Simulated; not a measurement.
**Ionisation potential and electron affinity of BeS (honeycomb bilayer)**

Aim: where the band edges of BeS (honeycomb bilayer) lie below the vacuum, level by level.

Main program and level: unnamed code; density functionals and G0W0, plane waves, PAW, Coulomb interaction cut off across the vacuum.

## Step 1: Starting point

The cell holds 4 atoms: 2 Be and 2 S. Its edges and angles: a = 3.428 Å, b = 3.428 Å, c = 29.600 Å, α = 90.0°, β = 90.0°, γ = 120.0°. Regions: layer 1 (BeS-hc), 2 atoms (1 Be and 1 S); layer 2 (BeS-hc), 2 atoms (1 Be and 1 S). Vacuum lies along c.

The structure was relaxed with PBEsol-D3(BJ). The runs that relaxed it are not among those shown. The default PAW set here is soft_2. Its files were made with PBE. The Coulomb interaction is cut off across the vacuum.

## Step 2: PBEsol, 6×6×1 mesh

The cheap functional maps the bands first; the places of the edges decide which points the dearer methods must see.

This step: DFT, PBEsol, plane waves, PAW.

Input file input.yaml:

```yaml
crystal:
  lattice:
    - [3.4279533215, 0.0, 0.0]
    - [-1.7139766608, 2.9686946594, 0.0]
    - [0.0, 0.0, 29.6]
  atoms:
    - { symbol: Be, position: [0.3333333333, 0.6666666667, 0.4498590518] }
    - { symbol: S, position: [0.6666666667, 0.3333333333, 0.4460647777] }
    - { symbol: Be, position: [0.6666666667, 0.3333333333, 0.5462707596] }
    - { symbol: S, position: [0.0, 0.0, 0.5539352223] }
  periodic: [true, true, false]
kpoints:
  mp_grid: { grid: [6, 6, 1] }
  band_path:
    path:
      - [0, 0, 0]
      - [0.5, 0, 0]
      - [0.3333333333333, 0.3333333333333, 0]
      - [0, 0, 0]
    npoints: 10
hamiltonian:
  xc: pbesol
scf:
  occupations: { method: fermi_dirac, width: 0.02 }
  n_extra_bands: 5
output:
  eigenvalues: true
  write_density: true
  write_potential: true
  elf: true
  volumetric_format: npy
```

Launch:

```console
> dft run input.yaml --threads 4 --pin off --max-ram 17510MiB --backend cpu --events-out ev --progress --plain --runs-dir out
```

Numbers of over 12 decimals in the logs are rounded to 6 here.

Output:

```text
scf.n_extra_bands = 5 over 8 filled bands (N_el = 16.0): the run solves 13 bands
Engine: dft, aarch64-unknown-linux-gnu
Pseudopotentials: kind: paw
Pseudopotential: Be, paw, valence charge 2, recommended cutoff 420 eV (normal), Be.paw
Pseudopotential: S, paw, valence charge 6, recommended cutoff 420 eV (normal), S.paw
Functional definition: PBEsol
  exchange = pbesol_x
  correlation = pbesol_c
Crystal: 4 atoms, lattice volume = 301.226 Å³
Basis set: ecut = 420 eV, 5847 PW (Γ)
Bands: 13, of which v1, the nominal top of the filled ones, is band 8 counted from 1 (7 counted from 0)
Symmetry: 6 space group operations
Space group: P3m1 (ITA 156), of the structure as read, at distance tolerance 6.7e-5 Å
k-points: 7 of 36 (time reversal used)
Non-local potential: Be, projectors of the file, l = 0: 2, l = 1: 2, l = 2: 1
Non-local potential: S, projectors of the file, l = 0: 2, l = 1: 2, l = 2: 2
PAW form: soft (Blöchl's): semilocal exchange-correlation on the pseudo side does not see the compensation charge
PAW frozen core: Be, regenerated for the run's functional, and the local potential with it (the file was generated under x = pbe(κ = 0.804, μ = 0.219515), c = pbe(β = 0.066725))
PAW frozen core: S, regenerated for the run's functional, and the local potential with it (the file was generated under x = pbe(κ = 0.804, μ = 0.219515), c = pbe(β = 0.066725))
PAW one-centre angular grid: Be, 110 points (default); XC on 64 Gauss nodes
PAW one-centre angular grid: S, 110 points (default); XC on 64 Gauss nodes
Initial density: superposition of atomic densities (neutral atoms: chi_scale 0, normalization atom), corrected by the library's trained network
Initial wavefunctions: pseudopotential atomic-orbital guess
Functional: x = pbesol(κ = 0.804, μ = 0.123457), c = pbesol(β = 0.046)
SCF iter   1: F=—  HF=-1953.787482 eV  |F-HF|=—  |Δ(HF+E_count)|=         —  Δρ=1.95e-3  dr2=2.51e-2  ethr=1.77e-3  ⟨swp⟩=17.1  Hψ=1113  notcnv=0
preconditioner: auto → none  [insulator: Δε(μ)=3.399 eV  Ē_g=10.726 eV  σ=0.020 eV  W_gap=1.00  n_scr=14 (ndim 8)  ℏωp=8.6 eV  f_vac=0.745  D(μ)=0.00/eV (n_scr^D=0)  ε∞_Penn≈1.6]
SCF iter   2: F=—  HF=-1953.782661 eV  |F-HF|=—  |Δ(HF+E_count)|=   4.82e-3  Δρ=7.02e-4  dr2=6.27e-3  ethr=1.57e-4  ⟨swp⟩=4.1  Hψ=291  notcnv=0  defer=7
SCF iter   3: F=—  HF=-1953.783085 eV  |F-HF|=—  |Δ(HF+E_count)|=   4.24e-4  Δρ=5.09e-4  dr2=6.05e-3  ethr=3.92e-5  ⟨swp⟩=4.1  Hψ=188  notcnv=0  defer=7
SCF iter   4: F=—  HF=-1953.782130 eV  |F-HF|=—  |Δ(HF+E_count)|=   9.55e-4  Δρ=2.19e-4  dr2=1.65e-4  ethr=3.78e-5  ⟨swp⟩=3.4  Hψ=202  notcnv=0  defer=7
SCF iter   5: F=—  HF=-1953.782358 eV  |F-HF|=—  |Δ(HF+E_count)|=   2.28e-4  Δρ=6.17e-5  dr2=4.57e-5  ethr=1.03e-6  ⟨swp⟩=3.9  Hψ=224  notcnv=0  defer=7
SCF iter   6: F=—  HF=-1953.782313 eV  |F-HF|=—  |Δ(HF+E_count)|=   4.48e-5  Δρ=2.76e-5  dr2=2.45e-6  ethr=2.85e-7  ⟨swp⟩=2.6  Hψ=135  notcnv=0  defer=7
SCF iter   7: F=—  HF=-1953.782316 eV  |F-HF|=—  |Δ(HF+E_count)|=   2.98e-6  Δρ=7.02e-6  dr2=5.59e-7  ethr=1.53e-8  ⟨swp⟩=3.6  Hψ=177  notcnv=0  defer=7
SCF iter   8: F=-1953.782316 eV  HF=-1953.782316 eV  |F-HF|=8.97e-9  |Δ(HF+E_count)|=   8.96e-8  Δρ=1.64e-6  dr2=1.63e-8  ethr=6.25e-10  ⟨swp⟩=11.9  Hψ=473  notcnv=0
SCF 1 converged in 8 iterations: F = -1953.782316 eV  dr2 = 1.63e-8
[...]
NSCF: frozen V_eff on 31 k-points
WARN: The output density's exchange-correlation potential varies sharply where the density is thin. Do not read a vacuum level from v_tot or v_xc, or from such a field of the output density. On a cell that repeats whose density bears no net charge and no dipole along the vacuum's axis use v_es (v_loc + v_h of the components); under efield.dipole_correction with no amplitude use v_es + v_field, which holds any externa [...]
SCF converged after 8 iterations
Free energy (F): -1953.782316 eV
Harris-Foulkes:  -1953.782316 eV  (|F-HF|=8.97e-9)
Internal energy: -1953.782316 eV  (E = F + TS)
E sigma→0 (E₀):  -1953.782316 eV
Fermi energy:    -4.715031 eV
--- Per-component energies (eV) ---
  E_band       = -179.240235
  E_kinetic    = 254.643114
  E_local      = -12821.644734  (includes V_loc(G=0)·N_el)
  E_nonlocal   = 66.499211
  E_hartree    = 6274.841242
  E_xc         = -230.866975
  E_vxc        = -215.501877  (∫ρ·V_xc dr)
  E_paw        = -1283.132967  (= ΣΔE_a)
  E_vpaw       = -12.921672  (= ΣTr[D̂ρ^β])
  E_aug_tail   = 0.000002  (compensation charges beyond the density's cutoff)
  E_ewald      = 5785.735830
  E_core_change = 0.142961  (= ΣΔE_core)
  E_smearing   = -0.000000  (= −TS)
  E_closure    = 0.000000  (closes the sum)
  Σ components = -1953.782316   (vs F -1953.782316, Δ=0.00e0)
--- Band table (eV; the first three rows and the last of 7) ---
  k-point 0: bands = [... 4 lower, -7.6747, -7.6506, -6.7651, -6.7651, -1.6432 (-1.6433°), -0.6156 (-0.6156°?), -0.6156 (-0.6156°?), -0.5172, ... 1 higher]
  k-point 1: bands = [... 4 lower, -8.1444, -8.0419, -7.3152, -7.2181, -1.3152 (-1.3152°), -0.8715 (-0.8718°), -0.4588 (-0.4602°), 0.2086, ... 1 higher]
  k-point 2: bands = [... 4 lower, -8.8582, -8.6264, -7.9167, -6.7781, -2.0342, -1.6253, -0.6660, -0.3811, ... 1 higher]
  k-point 6: bands = [... 4 lower, -10.1614, -10.1349, -7.3659, -6.4602, -2.8349, -1.5482, 1.0447, 1.6952, ... 1 higher]
  ° read free of the cell's end (the report's vacuum.weakly_bound_levels)
  °? not known for the slab's own: over its row's bound_up_to_ev there, or no deeper under its free states than its continued_xc_part_ev in size
```

Elapsed: 2.6 s, on 4 threads of Arm Neoverse V1, shared host; peak memory 0.45 GiB; 9.6 s of CPU time.

Reading the cycles: dr2 is the Hartree energy of the density residual (eV), the measure of convergence; HF is the Harris–Foulkes estimate of the energy, which meets the free energy F at convergence.

Numbers from this step:

```
filled bands                    : 8
gap                             : 3.496 eV
valence top at                  : K
conduction bottom at            : M
least direct gap                : 3.625 eV
cell height                     : 29.60 Å
thickness between outer atoms   : 3.193 Å
ionisation potential (top face) : 6.969 eV
electron affinity (top face)    : 3.473 eV
```

The gap is indirect, with the least direct gap 0.13 eV higher.

Table of planar mean of the electrostatic potential energy by height above the sheet's middle:

| height above the sheet's middle (Å) | planar mean of the electrostatic potential energy (eV) |
| --- | --- |
| -8.5 | -0.509 |
| -8.0 | -0.509 |
| -7.5 | -0.509 |
| -7.0 | -0.509 |
| -6.5 | -0.509 |
| -6.0 | -0.509 |
| -5.5 | -0.510 |
| -5.0 | -0.511 |
| -4.5 | -0.518 |
| -4.0 | -0.547 |
| -3.5 | -0.686 |
| -3.0 | -1.32 |
| -2.5 | -4.16 |
| -2.0 | -13.4 |
| -1.5 | -18.6 |
| -1.0 | -11.3 |
| -0.5 | -3.34 |
| 0.0 | -1.68 |
| 0.5 | -3.35 |
| 1.0 | -11.7 |
| 1.5 | -17.5 |
| 2.0 | -11.5 |
| 2.5 | -2.87 |
| 3.0 | -0.217 |
| 3.5 | 0.355 |
| 4.0 | 0.478 |
| 4.5 | 0.502 |
| 5.0 | 0.508 |
| 5.5 | 0.509 |
| 6.0 | 0.509 |
| 6.5 | 0.509 |
| 7.0 | 0.509 |
| 7.5 | 0.509 |
| 8.0 | 0.509 |
| 8.5 | 0.509 |

## Step 3: HSE06, 6×6×1 mesh

The screened hybrid is the usual rung above semilocal functionals: a quarter of exact exchange, cut off beyond a few ångström.

This step: DFT, HSE06, plane waves, PAW.

Changes to input.yaml since step 2:

```diff
@@ -14,12 +14,8 @@
   band_path:
-    path:
-      - [0, 0, 0]
-      - [0.5, 0, 0]
-      - [0.3333333333333, 0.3333333333333, 0]
-      - [0, 0, 0]
-    npoints: 10
+    path: [[0.0, 0.0, 0.0], [0.5, 0.0, 0.0], [0.3333333333, 0.3333333333, 0.0]]
+    npoints: 1
 hamiltonian:
-  xc: pbesol
+  xc: hse06
 scf:
-  occupations: { method: fermi_dirac, width: 0.02 }
+  occupations: { method: fixed }
   n_extra_bands: 5
@@ -27,5 +23 @@
   eigenvalues: true
-  write_density: true
-  write_potential: true
-  elf: true
-  volumetric_format: npy
```

Output:

```text
[...]
davidson cushion auto → on  (no smearing: the cushion is to keep the highest requested band from converging to the state above it; pin scf.eigensolver.cushion to override)
Crystal: 4 atoms, lattice volume = 301.226 Å³
Basis set: ecut = 420 eV, 5847 PW (Γ)
Bands: 13, of which v1, the nominal top of the filled ones, is band 8 counted from 1 (7 counted from 0)
Symmetry: 6 space group operations
[...]
k-points: 7 of 36 (time reversal used)
[...]
SCF iter   1: F=—  HF=-1993.021026 eV  |F-HF|=—  |Δ(HF+E_count)|=         —  Δρ=1.02e-3  dr2=1.20e-2  ethr=1.77e-3  ⟨swp⟩=15.3  Hψ=710  notcnv=0
[...]
SCF iter   4: F=-1993.018962 eV  HF=-1993.018899 eV  |F-HF|=6.29e-5  |Δ(HF+E_count)|=   2.37e-5  Δρ=1.34e-4  dr2=2.78e-4  ethr=1.22e-5  ⟨swp⟩=4.3  Hψ=254  notcnv=0  defer=12
SCF 1 stopped early in 4 iterations: F = -1993.018962 eV  dr2 = 2.78e-4
[...]
NSCF: frozen V_eff on 3 k-points
hybrid SCF converged: 2 outer / 8 inner (+4 warm-up), last move |dexx| = 9.50e-8 eV, tail = 1.05e-7 eV
Stability not checked: this state was not tested for a lower state beside it, because the functional holds exact exchange (a hybrid, or Hartree-Fock), whose exchange loop this test does not read (fock_operator; see scf.lower_state_search)
Free energy (F): -1994.592422 eV
Frozen-core exchange: fock
[...]
Internal energy: -1994.592422 eV  (E = F + TS)
E sigma→0 (E₀):  -1994.592422 eV
Fermi energy:    -7.146004 eV
[...]
--- Band table (eV; the first three rows and the last of 7) ---
  k-point 0: bands = [... 4 lower, -8.4232, -8.3968, -7.4636, -7.4636, -1.3660, -0.3524, 0.0577, 0.0577, ... 1 higher]
  k-point 1: bands = [... 4 lower, -8.9202, -8.8247, -8.0395, -7.9435, -0.9069, -0.4257, 0.0071, 0.4487, ... 1 higher]
  k-point 2: bands = [... 4 lower, -9.6936, -9.4056, -8.7006, -7.4677, -1.4995, -1.0452, -0.0987, 0.2288, ... 1 higher]
  k-point 6: bands = [... 4 lower, -11.1675, -11.0998, -8.0622, -7.1460, -2.3046, -0.9736, 1.5816, 2.3183, ... 1 higher]
  the weakly bound empty levels are not read free of the cell's end (exact_exchange)
```

Wall time 33 s (4 threads); peak memory 1.3 GiB; 2.1 min of CPU time.

Numbers from this step:

```yaml
gap: 4.661 eV
valence_top_at: K
conduction_bottom_at: M
least_direct_gap: 4.841 eV
cell_height: 29.60 Å
thickness_between_outer_atoms: 3.193 Å
ionisation_potential_top_face: 7.688 eV
electron_affinity_top_face: 3.027 eV
exact_exchange_fraction: 0.25
```

The gap stands +1.16 eV against PBEsol.

## Step 4: G0W0@PBEsol, 187 bands, 6×6×1 mesh

G0W0 replaces the xc potential by the self-energy, built once from these orbitals. Only a window of levels is corrected, while the sums run over the empty bands that the input names.

This step: G0W0 on PBEsol, plane waves, PAW.

Changes to input.yaml since step 3:

```diff
@@ -13,11 +13,11 @@
   mp_grid: { grid: [6, 6, 1] }
-  band_path:
-    path: [[0.0, 0.0, 0.0], [0.5, 0.0, 0.0], [0.3333333333, 0.3333333333, 0.0]]
-    npoints: 1
 hamiltonian:
-  xc: hse06
+  xc: pbesol
 scf:
   occupations: { method: fixed }
-  n_extra_bands: 5
-output:
-  eigenvalues: true
+gw:
+  n_empty_bands: 179
+  ecut_chi: 41
+  qp_bands: [v2, c2]
+  qp_kpoints: band_edges
+  screening: { model: contour_deformation }
```

Output:

```text
[...]
Crystal: 4 atoms, lattice volume = 301.226 Å³
Basis set: ecut = 420 eV, 5847 PW (Γ)
Bands: 12, of which v1, the nominal top of the filled ones, is band 8 counted from 1 (7 counted from 0)
Symmetry: 6 space group operations
[...]
k-points: 7 of 36 (time reversal used)
[...]
1    10     -0.8715    -4.2128    -2.8256    -8.0810  0.8356     0.1855     0.1710  root
[...]
6     7     -7.3659   -17.1762     2.1871   -14.0852  0.7776    -8.2830    -8.2697  root
     6     8     -6.4602   -17.3993     2.2769   -14.1850  0.7773    -7.4119    -7.3974  root
     6     9     -2.8349    -4.3364    -3.4907    -8.9255  0.8058    -1.7192    -1.7365  root
     6    10     -1.5481    -4.9988    -3.5557    -9.7491  0.8020    -0.3321    -0.3536  root
[key lines of the parts left out:]
SCF converged after 8 iterations
Free energy (F): -1953.782316 eV
Fermi energy:    -6.460177 eV
```

Run time: 31 s. Hardware: 4 threads; peak memory 1.4 GiB.

Numbers from this step:

```yaml
bands_summed: 187
plane_waves_in_the_screening_matrix: 169
g0w0_gap_on_the_mesh: 5.520 eV
k_of_the_valence_top: 0.3333, 0.3333, 0
k_of_the_conduction_bottom: 0, -0.5, 0
starting_gap_on_the_mesh: 3.496 eV
least_direct_g0w0_gap_on_the_computed_points: 5.661 eV
```

The gap on the mesh goes from 3.50 eV to 5.52 eV, a correction of +2.02 eV. Between the two edge states, bare exchange in place of the xc potential would open the gap by 7.52 eV, and correlation takes back 5.50 eV.

## Step 5: G0W0@PBEsol, 452 bands, 6×6×1 mesh

Another rung: the empty bands reach about as high as the screening cutoff, so the two stay in balance.

Changes to input.yaml since step 4:

```diff
@@ -17,5 +17,6 @@
   occupations: { method: fixed }
+  convergence: { dr2_threshold: 1.0e-10 }
 gw:
-  n_empty_bands: 179
-  ecut_chi: 41
+  n_empty_bands: 444
+  ecut_chi: 75.0
   qp_bands: [v2, c2]
```

Output:

```text
[...]
Crystal: 4 atoms, lattice volume = 301.226 Å³
Basis set: ecut = 420 eV, 5847 PW (Γ)
Bands: 12, of which v1, the nominal top of the filled ones, is band 8 counted from 1 (7 counted from 0)
Symmetry: 6 space group operations
[...]
k-points: 7 of 36 (time reversal used)
[...]
1    10     -0.8717    -4.2122    -2.9703    -8.0800  0.8329     0.0363     0.0258  root
[...]
6     7     -7.3660   -17.1762     1.9458   -14.0852  0.7696    -8.5334    -8.5111  root
     6     8     -6.4602   -17.3992     2.0345   -14.1851  0.7689    -7.6638    -7.6398  root
     6     9     -2.8350    -4.3364    -3.6387    -8.9255  0.8037    -1.8718    -1.8845  root
     6    10     -1.5482    -4.9988    -3.7409    -9.7491  0.7988    -0.5238    -0.5388  root
[key lines of the parts left out:]
SCF converged after 10 iterations
Free energy (F): -1953.782316 eV
Fermi energy:    -6.460177 eV
```

The job ended after 2.8 min (4 threads; peak memory 4 GiB).

This step gave:

```yaml
bands_summed: 452
plane_waves_in_the_screening_matrix: 479
g0w0_gap_on_the_mesh: 5.607 eV
k_of_the_valence_top: 0.3333, 0.3333, 0
k_of_the_conduction_bottom: 0, -0.5, 0
starting_gap_on_the_mesh: 3.496 eV
least_direct_g0w0_gap_on_the_computed_points: 5.755 eV
```

Against the run with 6×6×1 mesh, 179 empty bands, screening to 41 eV, the gap moves by +0.09 eV.

## Step 6: Edges on one scale

Energies in eV below the vacuum level of the top face. Times are wall times on 4 threads of Arm Neoverse V1, shared host, good to a factor of about two.

| level | mesh | ionisation potential | electron affinity | difference | time |
| --- | --- | --- | --- | --- | --- |
| PBEsol | 6×6×1 | 6.97 | 3.47 | 3.50 | 2.6 s |
| HSE06 | 6×6×1 | 7.69 | 3.03 | 4.66 | 33 s |
| G0W0@PBEsol, 187 bands | 6×6×1 | 7.91 | 2.39 | 5.52 | 31 s |
| G0W0@PBEsol, 452 bands | 6×6×1 | 8.15 | 2.54 | 5.61 | 2.8 min |

## Step 7: What came out

| Item | Value |
| --- | --- |
| PBEsol | IP 6.97 eV, EA 3.47 eV |
| HSE06 | IP 7.69 eV, EA 3.03 eV |
| G0W0@PBEsol, 452 bands (short of the band limit) | IP 8.15 eV, EA 2.54 eV |
| estimated G0W0 limit | IP 8.32 eV, EA 2.65 eV |
| known limits | not at the basis limit; coarse mesh for a sheet |

**Reading.** From 187 to 452 bands the ionisation potential grows by +0.24 eV while the gap changes by +0.09 eV. A line in one over the bands estimates limits of 8.32 eV and 2.65 eV. Against PBEsol, G0W0 at that limit moves the valence edge by −1.35 eV and the conduction edge by +0.82 eV. The sheet has a dipole: the vacuum levels of its two faces differ (by 1.02 eV in one of the runs), so the bottom face's values shift. Absolute G0W0 levels, the valence edge above all, usually converge more slowly with bands than the gap, and all values hold for this one mesh. The mesh in the plane is coarse for a sheet; gap and any exciton binding can still move on denser ones.

[Paths, hosts, dates, memory and timing lines, banners, echoed tables and standing remarks are left out of the program output.]

[Logs are printed without paths, hosts, clocks, repeated set-up lines and the standing remarks that a program may print on its own settings, such as how far it seeks lower states.]

[Runs of the session that timed out or met a known fault of the program may be left out.]

[Cells called generated may have been cut or substituted from an entry of the Crystallography Open Database or the Materials Project.]

[Hosts, paths, dates, database ids (printed as entryN), source tags and the programs' standing remarks are cut or masked in the printed files.]
